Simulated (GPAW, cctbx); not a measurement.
## How far are the atoms of SeBr6 from free atoms?

Aim: compute the bonding part of the density of SeBr6, find which reflections carry it, and see how it biases an ordinary refinement.

The start was made by putting kin elements into a known structure type; the compound need not exist, or be stable, in this form. All numbers below are calculated.

### 1. Find the equilibrium geometry

The density hangs on the geometry, so cell and atoms are relaxed first, with the symmetry held. The cutoff is set higher than for the density because stress converges slowly with plane waves.

Settings: GPAW 26.7.0, PBE, 570 eV, 3×3×3 k-points, Fermi–Dirac width 0.05 eV, BFGS to 0.03 eV/Å.

```text
cell
1.0
    -3.895500000    3.895500000    3.895500000
     3.895500000   -3.895500000    3.895500000
     3.895500000    3.895500000   -3.895500000
Br Se
6 1
Direct
0.279000000 0.000000000 0.279000000
0.721000000 0.000000000 0.721000000
0.000000000 0.721000000 0.721000000
0.000000000 0.279000000 0.279000000
0.279000000 0.279000000 0.000000000
0.721000000 0.721000000 0.000000000
0.000000000 0.000000000 0.000000000
```

```console
$ OMP_NUM_THREADS=1 mpirun -n 4 gpaw python run.py > gpaw.log
```

```text
BFGS:    0       -7.322563        5.797600
BFGS:    1       -9.994100        3.389939
BFGS:    2      -11.868207        1.264884
BFGS:    3      -12.303265        0.520079
...
BFGS:   10      -12.444771        0.073230
BFGS:   11      -12.446781        0.038759
BFGS:   12      -12.448165        0.009394
cell  6.9056 6.9056 6.9056  109.47 109.47 109.47
volume 253.501 A^3, largest force 0.009 eV/A, largest stress 0.02 GPa
```

After 12 steps the volume has changed by +7.2 % and the energy by -5.126 eV; the largest stress left is 0.02 GPa. It took 96 s on 4 cores of Arm Neoverse V2 (shared host), peak memory 1.3 GiB.

Relaxed structure: Im-3m (no. 229), a = 7.9739 Å, b = 7.9739 Å, c = 7.9739 Å, α = 90.00°, β = 90.00°, γ = 90.00°.

```csv
atom,mult.,x,y,z
Br1,12,0,0.3282,0
Se1,2,0,0,0
```

### 2. Density and charge transfer

X-rays see the whole electron density, so the PAW density is rebuilt with its core regions. Subtracting spherical free atoms from the same code cancels the cores and leaves the deformation density Δρ, the part due to bonding.

Settings: PBE, 450 eV, 4×4×4 k-points, Fermi–Dirac width 0.05 eV; primitive cell of 7 atoms.

```console
$ OMP_NUM_THREADS=1 mpirun -n 4 gpaw python run.py > gpaw.log
```

```text
|iter:   1|       0s |  -14.194321 | -0.76 |       |
|iter:   2|       1s |  -13.798617 | -2.57 | -1.11 |
|iter:   3|       2s |  -12.884343 | -2.19 | -1.17 |
...
|iter:   7|       5s |  -12.752073c| -6.40 | -3.22 |
|iter:   8|       5s |  -12.752073c| -7.40c| -3.87 |
|iter:   9|       6s |  -12.752074c| -8.10c| -4.71c|
```

```text
grid (70, 70, 70)  electrons 244.000  moved by bonding 1.233 e
deformation density beyond 0.5 A of the nuclei: max 0.087, min -0.174 e/A^3
atom        x       y       z   Voronoi charge  moment
Br1    0.3282  0.0000  0.3282     -0.049       0.00
Br2    0.6718  0.0000  0.6718     -0.049       0.00
Br3    0.0000  0.6718  0.6718     -0.049       0.00
Br4    0.0000  0.3282  0.3282     -0.049       0.00
Br5    0.3282  0.3282  0.0000     -0.049       0.00
Br6    0.6718  0.6718  0.0000     -0.049       0.00
Se7    0.0000  0.0000  0.0000      0.297       0.00
mean inner potential of superposed free atoms 9.396 V
total magnetic moment 0.000 muB
```

Deformation density in a plane through the shortest contact of the Br atom at the origin, in 0.01 e/Å³ (clipped at ±99); x from -1.6 to 4.2 Å, y from 2.4 down to -2.4 Å:

```text
  0   0   0   0   0   0   0   1   3   6   .   .   1   5   2   0
  0   0   0   0   0   0   0   0   1  -1 -11 -16  -8   0   1   0
  0   0   0   0   1   0   0   0   0   0  -1  -2  -1   0   0   0
  0   0   0   1   2   2   0   0  -1   0   2   4   1  -1  -1   0
 -1  -1  -2   1   7   4   0   0  -1  -3  -3  -1  -3  -3   0   0
 -2  -1  -8  -5   .  -2  -8   1   1  -4  -3   .  -4  -3   2  -1
 -3  -1 -14   .   .   . -15   1   3  -2   .   .   .  -1   4  -2
 -2  -1  -8  -5   .  -2  -8   1   1  -4  -3   .  -4  -3   2  -1
 -1  -1  -2   1   7   4   0   0  -1  -3  -3  -1  -3  -3   0   0
  0   0   0   1   2   2   0   0  -1   0   2   4   1  -1  -1   0
  0   0   0   0   1   0   0   0   0   0  -1  -2  -1   0   0   0
  0   0   0   0   0   0   0   0   1  -1 -11 -16  -8   0   1   0
  0   0   0   0   0   0   0   1   3   6   .   .   1   5   2   0
```

Atoms in or within 0.15 Å of the plane: Br (0.0, 0.0), Se (2.6, 0.0) Å. Dots mark points within about 0.45 Å of a nucleus; large values next to them are atomic features.

Br gains most (-0.05 e) and Se loses most (+0.30 e), as electronegativity suggests. Such charges fall far short of formal ones, since overlapping free atoms already put density on their neighbours. Along the shortest contact from the Br atom at the map's origin, Br–Se at 2.62 Å, Δρ is +0.04 e/Å³ at the midpoint: little piles up between the atoms. At the midpoints of other shortest contacts it is 0.00 (Br–Br, 2.74 Å) e/Å³. Point values carry grid noise of about 0.01 e/Å³. The run needed 9 iterations, 11 s.

### 3. From the density to structure factors

The Fourier components of Δρ, added to those of the free atoms, give the static X-ray structure factors; the Mott–Bethe relation turns them into the Fourier components V of the potential that fast electrons feel.

```text
static structure factors of the conventional cell: F in electrons, V (Mott-Bethe) in volts
   h  k  l      d  |F| table  |F| free   |F| DFT   change   |V| free  |V| DFT  change %
   0  1  1  5.6384    71.271    71.248    70.817   -0.431     1.326    1.450      9.3
   0  2  0  3.9870   241.486   241.497   240.603   -0.895     4.148    4.276      3.1
   1  2  1  3.2553   121.314   121.357   121.708    0.351     1.957    1.923     -1.7
   0  2  2  2.8192    43.291    43.325    42.525   -0.800     0.675    0.732      8.5
   0  3  1  2.5216   223.573   223.736   224.097    0.362     3.308    3.287     -0.6
   2  2  2  2.3019   127.119   127.210   127.426    0.216     1.806    1.796     -0.6
   1  3  2  2.1311    47.877    47.884    48.242    0.358     0.647    0.632     -2.3
   0  4  0  1.9935   215.514   215.543   214.640   -0.903     2.823    2.855      1.1
   0  3  3  1.8795   348.596   348.562   348.253   -0.309     4.411    4.421      0.2
   1  4  1  1.8795    84.295    84.323    84.132   -0.190     1.076    1.082      0.6
   0  4  2  1.7830    53.827    53.779    53.355   -0.423     0.652    0.664      1.9
   2  3  3  1.7000   185.210   185.079   185.053   -0.026     2.194    2.195      0.0
   2  4  2  1.6277    95.060    95.030    94.936   -0.094     1.105    1.107      0.2
   1  4  3  1.5638    58.218    58.129    58.082   -0.047     0.647    0.648      0.2
```

The largest X-ray change is -0.90 e on 040, 0.4 % of |F|. For electrons V goes as (Z − F)/g², so a change of F counts against Z − F, which is small at low angle and wherever the atoms' terms cancel: |V| of 011 moves by +9.3 % (1.33 to 1.45 V) against -0.6 % in |F|. The tabulated Hartree–Fock atoms differ from the free DFT atoms by up to 0.16 e, so the choice of reference atom matters too.

### 4. Convergence

Cutoff and k-mesh: one is changed at a time, to find what the result needs.

| run | ΔF 040 (e) | ΔF 020 (e) | ΔF 022 (e) | q(Br) (e) | moved (e) | time |
| --- | --- | --- | --- | --- | --- | --- |
| 450 eV 4×4×4 | -0.903 | -0.895 | -0.800 | -0.049 | 1.233 | 11 s |
| 250 eV 4×4×4 | -0.902 | -0.897 | -0.801 | -0.049 | 1.230 | 6.7 s |
| 350 eV 4×4×4 | -0.903 | -0.895 | -0.800 | -0.050 | 1.234 | 7.9 s |
| 750 eV 4×4×4 | -0.906 | -0.894 | -0.800 | -0.050 | 1.241 | 20 s |
| 450 eV 2×2×2 | -1.003 | -1.024 | -0.969 | -0.063 | 1.338 | 7.7 s |
| 450 eV 2×2×2 | -1.003 | -1.024 | -0.969 | -0.063 | 1.338 | 8.1 s |

Within 0.02 e of the base on all three: 250 eV 4×4×4, 350 eV 4×4×4 and 750 eV 4×4×4. The largest error, 0.169 e, comes with 450 eV 2×2×2. Times are from shared hosts.

### 5. What a spherical-atom refinement makes of it

Routine crystallography fits spherical atoms. To see the bias, intensities are simulated from tabulated atoms plus the DFT change ΔF, so that bonding alone can misfit (11536 reflections of the full sphere, merged to the counts below, to 0.45 Å, 1.5 % proportional noise plus counting noise, assumed isotropic U as listed, Δρ smeared by the mean U) and refined with cctbx over different ranges.

| range | data | R1 | GooF | U Br1 (true 0.0034) | U Se1 (true 0.0034) | largest shift (Å) | Δρ max, min (e/Å³) |
| --- | --- | --- | --- | --- | --- | --- | --- |
| all data | 322 | 0.0028 | 1.10 | 0.0034 | 0.0034 | 0.0000 | 0.12, -0.20 |
| low resolution, d > 0.84 | 64 | 0.0029 | 1.63 | 0.0034 | 0.0034 | 0.0000 | 0.08, -0.14 |
| high order, d < 0.75 | 239 | 0.0029 | 0.91 | 0.0034 | 0.0034 | 0.0000 | 0.14, -0.19 |
| occupancies free, d > 0.7 | 98 | 0.0027 | 1.45 | 0.0034 | 0.0034 | 0.0000 | 0.10, -0.17 |

With all data GooF is 1.10, diluted by the many high-angle data; the misfit shows at low resolution; the top residual peak, near noise level, lies 0.97 Å from Br and 2.70 Å from Se. No U is off by more than 3 s.u. at low resolution. With Br1 held at 1 and the scale free, the other occupancies refine to Se1 1.000(0.002), within three s.u. of full.

### 6. Answer

Bonding moves 1.23 e in the primitive cell of SeBr6 and changes the structure factors of the conventional cell in the table above by at most 0.90 e (040, 0.4 %), and among reflections above 2 % of the strongest by up to 1.8 % (022). The shortest bond, Br–Se, has Δρ = +0.04 e/Å³ at its midpoint. Within 0.02 e of the base on all three: 250 eV 4×4×4, 350 eV 4×4×4 and 750 eV 4×4×4. The largest error, 0.169 e, comes with 450 eV 2×2×2. With all data GooF is 1.10, diluted by the many high-angle data. Limits: static density, frozen cores, no spin–orbit coupling.

[Outputs are excerpts: Python notices, other lines and further rows are left out; steps that failed or that the build refused (PBEsol, TPSS) are not shown.]

[Logs are printed without paths, hosts, clocks, repeated set-up lines and the standing remarks that a program may print on its own settings, such as how far it seeks lower states.]
